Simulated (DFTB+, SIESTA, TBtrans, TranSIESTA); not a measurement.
**Green-function transport: Au chain with one S atom in line (relaxed at zero bias, lead layers held)**

A study of how the conductance of Au chain with one S atom in line (relaxed at zero bias, lead layers held) changes with the level of theory. The current runs along the third cell vector; the first and last atoms are layers of the leads.

Main program and level: SIESTA 5.4.2, TranSIESTA 5.4.2, TBtrans 5.4.2, DFTB+ 25.1 and DFTB+ 25.1, with a numpy script; PBE, numerical atomic orbitals (DZP), PseudoDojo norm-conserving files converted to PSML; other levels are named step by step, in the first sound run; inputs show where later runs differ.

## (1) Set-up

The cell holds 11 atoms: 10 Au and 1 S. Cell: a = 9.000 Å, b = 9.000 Å, c = 27.993 Å, α = 90.0°, β = 90.0°, γ = 90.0°. Regions: left electrode layer, 3 atoms (3 Au); scattering region, 5 atoms (4 Au and 1 S); right electrode layer, 3 atoms (3 Au). Vacuum lies along a and b. The structure's axis is c.

## (2) Relaxation with the leads held

Contact distances set the coupling to the leads, so they are relaxed before any transport step; the lead layers are held so that they stay copies of the electrode cell.

RELAX.fdf

```
SystemLabel RELAX
NumberOfAtoms 11
NumberOfSpecies 2
%block ChemicalSpeciesLabel
  1 79 Au
  2 16 S
%endblock ChemicalSpeciesLabel
LatticeConstant 1.0 Ang
%block LatticeVectors
  9.000000 0.000000 0.000000
  0.000000 9.000000 0.000000
  0.000000 0.000000 27.992800
%endblock LatticeVectors
AtomicCoordinatesFormat Ang
%block AtomicCoordinatesAndAtomicSpecies
  4.500000 4.500000 1.300000 1
  4.500000 4.500000 3.900000 1
  4.500000 4.500000 6.500000 1
  4.500000 4.500000 9.100000 1
  4.500000 4.500000 11.700000 1
  4.500000 4.500000 13.996400 2
  4.500000 4.500000 16.292800 1
  4.500000 4.500000 18.892800 1
  4.500000 4.500000 21.492800 1
  4.500000 4.500000 24.092800 1
  4.500000 4.500000 26.692800 1
%endblock AtomicCoordinatesAndAtomicSpecies
XC.Functional GGA
XC.Authors PBE
PAO.BasisSize DZP
PAO.EnergyShift 0.01 Ry
PAO.SplitNorm 0.15
Mesh.Cutoff 300 Ry
ElectronicTemperature 800 K
Spin non-polarized
MaxSCFIterations 100
SCF.MustConverge false
SCF.DM.Tolerance 0.0002
SCF.H.Tolerance 0.002 eV
SCF.Mixer.Method Pulay
SCF.Mixer.Weight 0.1
SCF.Mixer.History 10
WriteMullikenPop 1
%block kgrid.MonkhorstPack
  1 0 0 0.0
  0 1 0 0.0
  0 0 4 0.0
%endblock kgrid.MonkhorstPack
Diag.ParallelOverK true
MD.TypeOfRun Broyden
MD.Steps 40
MD.MaxForceTol 0.05 eV/Ang
MD.MaxDispl 0.15 Ang
Geometry.Must.Converge false
WriteForces true
WriteMDXmol true
%block Geometry.Constraints
  atom [1 -- 3]
  atom [9 -- 11]
%endblock Geometry.Constraints
```

On the command line:

```sh
OMP_NUM_THREADS=1 siesta RELAX.fdf > relax.out
```

The program printed:

```text
[set-up: chosen lines alone; mixer, timer, moment and ruler lines and repeats of a warning are left out throughout]
                           *  WELCOME TO SIESTA  *
reinit: Reading from file RELAX.fdf
reinit: System Label: RELAX
Semicore shell(s) with  8 electrons included in the valence for Au
%block PAO.Basis                 # Define Basis set
# WARNING: This information might be incomplete!
Au                    5                    # Species label, number of l-shells
 n=5   0   1                         # n, l, Nzeta
   2.437
   1.000
 n=6   0   2                         # n, l, Nzeta
   6.130      4.444
   1.000      1.000
 n=5   1   1                         # n, l, Nzeta
   2.867
   1.000
 n=6   1   1                         # n, l, Nzeta
   6.130
   1.000
 n=5   2   2                         # n, l, Nzeta
   4.668      3.122
   1.000      1.000
S                     2                    # Species label, number of l-shells
 n=3   0   2                         # n, l, Nzeta
   4.449      3.085
   1.000      1.000
 n=3   1   2 P   1                   # n, l, Nzeta, Polarization, NzetaPol
   5.501      3.851
   1.000      1.000
%endblock PAO.Basis
siesta: System type = chain
initatomlists: Number of atoms, orbitals, and projectors:     11   203   268
redata: Spin configuration                          = none
redata: Mesh Cutoff                                 =   300.0000 Ry
redata: Max. number of SCF Iter                     =      100
Total number of electrons:   196.000000
siesta: k-grid: Number of k-points = 3
  [ 1 -- 3 ]
  [ 9 -- 11 ]
                        Begin Broyden opt. move =      0
Attempting to read DM from file... Failed...
InitMesh: MESH = 96 x 96 x 300 = 2764800
InitMesh: Mesh cutoff (required, used) =   300.000   314.456 Ry
[...]
iscf     Eharris(eV)        E_KS(eV)     FreeEng(eV)     dDmax    Ef(eV) dHmax(eV)
   scf:    1   -40361.504807   -40513.796896   -40514.001136  2.870590 -1.309784 25.166135
   scf:    2   -40494.896516   -40534.409848   -40534.556490  0.718787 -2.530960 34.500533
   scf:    3   -40498.232478   -40551.724802   -40551.952661  0.513994 -2.903647 24.359560
   scf:    4   -40443.902427   -40550.753821   -40550.794374  1.451997 -4.269210 32.240820
   scf:    5   -40590.404097   -40573.567727   -40573.750997  0.474027 -4.506732 19.075869
   scf:    6   -40589.357366   -40582.837336   -40583.077395  0.346034 -4.930070 12.054575
   scf:    7   -40587.186364   -40585.168842   -40585.413120  0.086007 -4.990175  9.158053
   scf:    8   -40563.184026   -40582.327606   -40582.677919  0.476663 -5.112100  9.164978
   scf:    9   -40589.118501   -40587.936807   -40588.233539  0.157794 -5.185305  2.636447
   scf:   10   -40582.616050   -40586.682470   -40586.934989  0.211931 -5.091880  5.383580
   scf:   11   -40588.733362   -40588.115781   -40588.393827  0.108422 -5.153497  1.639827
   scf:   12   -40588.163564   -40588.225195   -40588.516769  0.035561 -5.178022  0.630381
[... 42 or more further cycles, with the geometry moves between them ...]
   scf:    4   -40585.589750   -40588.140294   -40588.422895  0.369879 -5.149885  1.550860
   scf:    5   -40587.933354   -40588.220151   -40588.522043  0.068550 -5.171103  1.152704
   scf:    6   -40588.291170   -40588.261649   -40588.561409  0.014565 -5.165304  0.602425
   scf:    7   -40588.260050   -40588.260855   -40588.560736  0.000446 -5.165160  0.615647
   scf:    8   -40588.284294   -40588.278977   -40588.576309  0.013486 -5.158241  0.069448
   scf:    9   -40588.279145   -40588.279073   -40588.576429  0.000953 -5.157704  0.045289
   scf:   10   -40588.267957   -40588.274598   -40588.573859  0.004680 -5.157472  0.221919
   scf:   11   -40588.280460   -40588.278685   -40588.576490  0.005784 -5.155872  0.026274
   scf:   12   -40588.279429   -40588.279081   -40588.576531  0.001010 -5.156587  0.005821
   scf:   13   -40588.279090   -40588.279086   -40588.576533  0.000084 -5.156583  0.003991
   scf:   14   -40588.279129   -40588.279108   -40588.576533  0.000194 -5.156502  0.002825
   scf:   15   -40588.279015   -40588.279062   -40588.576533  0.000082 -5.156514  0.001412
SCF Convergence by DM+H criterion
max |DM_out - DM_in|         :     0.0000823056
max |H_out - H_in|      (eV) :     0.0014124723
SCF cycle converged after 15 iterations
[...]
siesta: E_KS(eV) =           -40588.2791
[...]
Max    0.048676    constrained
[...]
outcoor: Relaxed atomic coordinates (Ang):
[...]
siesta: Final energy (eV):
siesta:  Band Struct. =   -6564.800674
siesta:       Kinetic =   11741.241799
siesta:       Hartree =   28660.281645
siesta:         Edftu =       0.000000
siesta:       Eso     =       0.000000
siesta:    Ext. field =       0.000000
siesta:         Exch. =   -6760.114017
siesta:         Corr. =    -408.969730
siesta:     Bulk bias =       0.000000
siesta:   Exch.-corr. =   -7169.083747
siesta:  Ion-electron =  -70466.442095
siesta:       Ion-ion =   -3354.276665
siesta:       Ekinion =       0.000000
siesta: D3 dispersion =       0.000000
siesta:         Total =  -40588.279062
siesta:         Fermi =      -5.156514
siesta: Atomic forces (eV/Ang):
siesta:      1    0.000000    0.000000   -0.140405
siesta:      2   -0.000000   -0.000000    0.207214
siesta:      3   -0.000000   -0.000000    0.072470
siesta:      4    0.000000    0.000000    0.048676
siesta:      5   -0.000000   -0.000000   -0.007966
siesta:      6   -0.000000    0.000000    0.000028
siesta:      7    0.000000    0.000000    0.007970
siesta:      8   -0.000000   -0.000000   -0.048653
siesta:      9   -0.000000   -0.000000   -0.072450
siesta:     10   -0.000000   -0.000000   -0.207242
siesta:     11    0.000000    0.000000    0.140356
siesta: ----------------------------------------
siesta:    Tot   -0.000000    0.000000   -0.000001
[...]
WARNING: BASIS_ENTHALPY and BASIS_HARRIS_ENTHALPY files are deprecated. They will be removed in future releases.
[...]
Mulliken Atomic Populations:
Atom #   charge [q] valence [e]  Species
     1     0.000323   18.999677  Au
     2    -0.013772   19.013772  Au
     3     0.028998   18.971002  Au
     4    -0.056956   19.056956  Au
     5     0.060569   18.939431  Au
     6    -0.038355    6.038355  S
     7     0.060569   18.939431  Au
     8    -0.056952   19.056952  Au
     9     0.029007   18.970993  Au
    10    -0.013763   19.013763  Au
    11     0.000330   18.999670  Au
--------------------
 Total    -0.000000
[...]
InitMesh               4       0.026       0.102     0.10
[...]
Job completed
Job completed
```

Elapsed: 1.8 min, on 1 MPI rank of Intel Xeon 6975P-C (Granite Rapids), shared host; peak memory 0.53 GiB.

The steps of the relaxation:

```
step  energy less that of the first step (eV)
   1                                   0.0000
   2                                  -0.0078
   3                                  -0.0222
```

The atoms that moved most (Å):

```
atom     dx     dy      dz  length
 Au4  0.000  0.000   0.042   0.042
 Au8  0.000  0.000  -0.042   0.042
 Au5  0.000  0.000   0.027   0.027
 Au7  0.000  0.000  -0.027   0.027
```

The relaxed structure:

```xyz
11
Lattice="9.0000 0.0000 0.0000 0.0000 9.0000 0.0000 0.0000 0.0000 27.9928" Properties=species:S:1:pos:R:3
Au    4.5000    4.5000    1.3000
Au    4.5000    4.5000    3.9000
Au    4.5000    4.5000    6.5000
Au    4.5000    4.5000    9.1418
Au    4.5000    4.5000   11.7265
S     4.5000    4.5000   13.9964
Au    4.5000    4.5000   16.2663
Au    4.5000    4.5000   18.8510
Au    4.5000    4.5000   21.4928
Au    4.5000    4.5000   24.0928
Au    4.5000    4.5000   26.6928
```

This step gave:

| Quantity | Value |
| --- | --- |
| free energy | -40588.5765 eV |
| Fermi energy | -5.157 eV |
| orbitals | 203 |
| largest force component on a free atom | 0.04868 eV/Å |
| geometry steps | 4 |

The path lists 3 of the run's 4 geometries; the energy of the last one is missing from the table. From the first geometry to the last the energy changes by -0.0245 eV.

## (3) One principal layer of the lead

This step: PBE, numerical atomic orbitals (DZP), PseudoDojo norm-conserving files converted to PSML; periodic bulk run (SIESTA 5.4.2).

System of this step: principal layer of the lead. The cell holds 3 atoms: 3 Au. Cell: a = 9.000 Å, b = 9.000 Å, c = 7.800 Å, α = 90.0°, β = 90.0°, γ = 90.0°. Vacuum lies along a and b. The structure's axis is c.

The half-infinite leads enter through self-energies, which come from the Hamiltonian of one bulk principal layer. This run also gives the lead's Fermi level, to which the junction is matched.

ELEC.fdf

```
SystemLabel ELEC
NumberOfAtoms 3
NumberOfSpecies 2
%block ChemicalSpeciesLabel
  1 79 Au
  2 16 S
%endblock ChemicalSpeciesLabel
LatticeConstant 1.0 Ang
%block LatticeVectors
  9.000000 0.000000 0.000000
  0.000000 9.000000 0.000000
  0.000000 0.000000 7.800000
%endblock LatticeVectors
AtomicCoordinatesFormat Ang
%block AtomicCoordinatesAndAtomicSpecies
  4.500000 4.500000 1.300000 1
  4.500000 4.500000 3.900000 1
  4.500000 4.500000 6.500000 1
%endblock AtomicCoordinatesAndAtomicSpecies
XC.Functional GGA
XC.Authors PBE
PAO.BasisSize DZP
PAO.EnergyShift 0.01 Ry
PAO.SplitNorm 0.15
Mesh.Cutoff 300 Ry
ElectronicTemperature 300 K
Spin non-polarized
MaxSCFIterations 200
SCF.MustConverge true
SCF.DM.Tolerance 0.0001
SCF.H.Tolerance 0.001 eV
SCF.Mixer.Method Pulay
SCF.Mixer.Weight 0.1
SCF.Mixer.History 10
WriteMullikenPop 1
%block kgrid.MonkhorstPack
  1 0 0 0.0
  0 1 0 0.0
  0 0 40 0.0
%endblock kgrid.MonkhorstPack
Diag.ParallelOverK true
TS.HS.Save true
```

On the command line:

```sh
OMP_NUM_THREADS=1 siesta ELEC.fdf > dzp.lead.out
```

The program printed:

```text
[set-up: chosen lines alone; mixer, timer, moment and ruler lines and repeats of a warning are left out throughout]
                           *  WELCOME TO SIESTA  *
reinit: Reading from file ELEC.fdf
reinit: System Label: ELEC
Semicore shell(s) with  8 electrons included in the valence for Au
%block PAO.Basis                 # Define Basis set
# WARNING: This information might be incomplete!
Au                    5                    # Species label, number of l-shells
 n=5   0   1                         # n, l, Nzeta
   2.437
   1.000
 n=6   0   2                         # n, l, Nzeta
   6.130      4.444
   1.000      1.000
 n=5   1   1                         # n, l, Nzeta
   2.867
   1.000
 n=6   1   1                         # n, l, Nzeta
   6.130
   1.000
 n=5   2   2                         # n, l, Nzeta
   4.668      3.122
   1.000      1.000
S                     2                    # Species label, number of l-shells
 n=3   0   2                         # n, l, Nzeta
   4.449      3.085
   1.000      1.000
 n=3   1   2 P   1                   # n, l, Nzeta, Polarization, NzetaPol
   5.501      3.851
   1.000      1.000
%endblock PAO.Basis
siesta: System type = chain
initatomlists: Number of atoms, orbitals, and projectors:      3    57    75
redata: Spin configuration                          = none
redata: Mesh Cutoff                                 =   300.0000 Ry
redata: Max. number of SCF Iter                     =      200
Total number of electrons:    57.000000
siesta: k-grid: Number of k-points = 21
Attempting to read DM from file... Failed...
InitMesh: MESH = 96 x 96 x 90 = 829440
InitMesh: Mesh cutoff (required, used) =   300.000   314.456 Ry
[...]
iscf     Eharris(eV)        E_KS(eV)     FreeEng(eV)     dDmax    Ef(eV) dHmax(eV)
   scf:    1   -12036.651964   -12069.793322   -12069.800829  2.848698 -1.172447 18.650198
   scf:    2   -12085.591232   -12078.174065   -12078.185500  0.502005 -2.370874 13.210020
   scf:    3   -12088.149033   -12086.633896   -12086.642522  1.531197 -5.346109  0.903008
   scf:    4   -12086.679911   -12086.687091   -12086.702963  0.134596 -5.117429  0.356707
   scf:    5   -12086.693511   -12086.691547   -12086.706920  0.034864 -5.230341  0.045730
   scf:    6   -12086.691497   -12086.691522   -12086.706924  0.000491 -5.233473  0.051174
   scf:    7   -12086.691103   -12086.691398   -12086.707091  0.008852 -5.222882  0.012846
   scf:    8   -12086.691464   -12086.691432   -12086.707098  0.001050 -5.224969  0.005352
mix: Pulay -- inversion failed, > SVD [rank/size] 4 / 7
   scf:    9   -12086.691456   -12086.691444   -12086.707100  0.000310 -5.225494  0.002673
   scf:   10   -12086.691446   -12086.691445   -12086.707100  0.000037 -5.225559  0.002410
   scf:   11   -12086.691448   -12086.691447   -12086.707100  0.000043 -5.225630  0.002093
   scf:   12   -12086.691455   -12086.691451   -12086.707100  0.000134 -5.225811  0.001113
   scf:   13   -12086.691459   -12086.691455   -12086.707100  0.000148 -5.226106  0.000018
   scf:   14   -12086.691455   -12086.691455   -12086.707100  0.000002 -5.226103  0.000007
SCF Convergence by DM+H criterion
max |DM_out - DM_in|         :     0.0000015187
max |H_out - H_in|      (eV) :     0.0000069673
SCF cycle converged after 14 iterations
[...]
siesta: E_KS(eV) =           -12086.6915
[...]
Max    0.000000    constrained
[...]
siesta: Final energy (eV):
siesta:  Band Struct. =   -1935.835544
siesta:       Kinetic =    3495.393377
siesta:       Hartree =    8542.808916
siesta:         Edftu =       0.000000
siesta:       Eso     =       0.000000
siesta:    Ext. field =       0.000000
siesta:         Exch. =   -2005.524824
siesta:         Corr. =    -120.420155
siesta:     Bulk bias =       0.000000
siesta:   Exch.-corr. =   -2125.944979
siesta:  Ion-electron =  -20992.085600
siesta:       Ion-ion =   -1006.863170
siesta:       Ekinion =       0.000000
siesta: D3 dispersion =       0.000000
siesta:         Total =  -12086.691455
siesta:         Fermi =      -5.226103
[...]
WARNING: BASIS_ENTHALPY and BASIS_HARRIS_ENTHALPY files are deprecated. They will be removed in future releases.
[...]
Mulliken Atomic Populations:
Atom #   charge [q] valence [e]  Species
     1    -0.000000   19.000000  Au
     2    -0.000000   19.000000  Au
     3     0.000000   19.000000  Au
--------------------
 Total    -0.000000
[...]
InitMesh               1       0.021       0.021     0.23
[...]
Job completed
Job completed
```

It took 9.5 s on 1 MPI rank; peak memory 0.27 GiB.

Numbers from this step:

| Quantity | Value |
| --- | --- |
| free energy | -12086.7071 eV |
| Fermi energy | -5.226 eV |
| orbitals | 57 |
| largest coupling past the next principal layer | 0 eV |

SIESTA lists orbital radii in bohr. The longest on the lead's atoms, 6.13 bohr, is 3.24 Å, so two such orbitals overlap up to 6.49 Å; the nearest atoms of layers two apart are 10.40 Å apart. The projectors of the pseudopotentials let the Hamiltonian reach a little farther than the overlap.

A principal layer may touch only the next one. The stored Hamiltonian has no element past the next layer.

(Continued in part 2 of 4.)

[Logs are printed without paths, hosts, clocks, repeated set-up lines and the standing remarks that a program may print on its own settings, such as how far it seeks lower states.]

[Hosts, paths, dates, database ids (printed as entryN), source tags and the programs' standing remarks are cut or masked in the printed files.]

[The hand estimate by Mott's formula is printed only where it lies within 25 % of the full integral.]
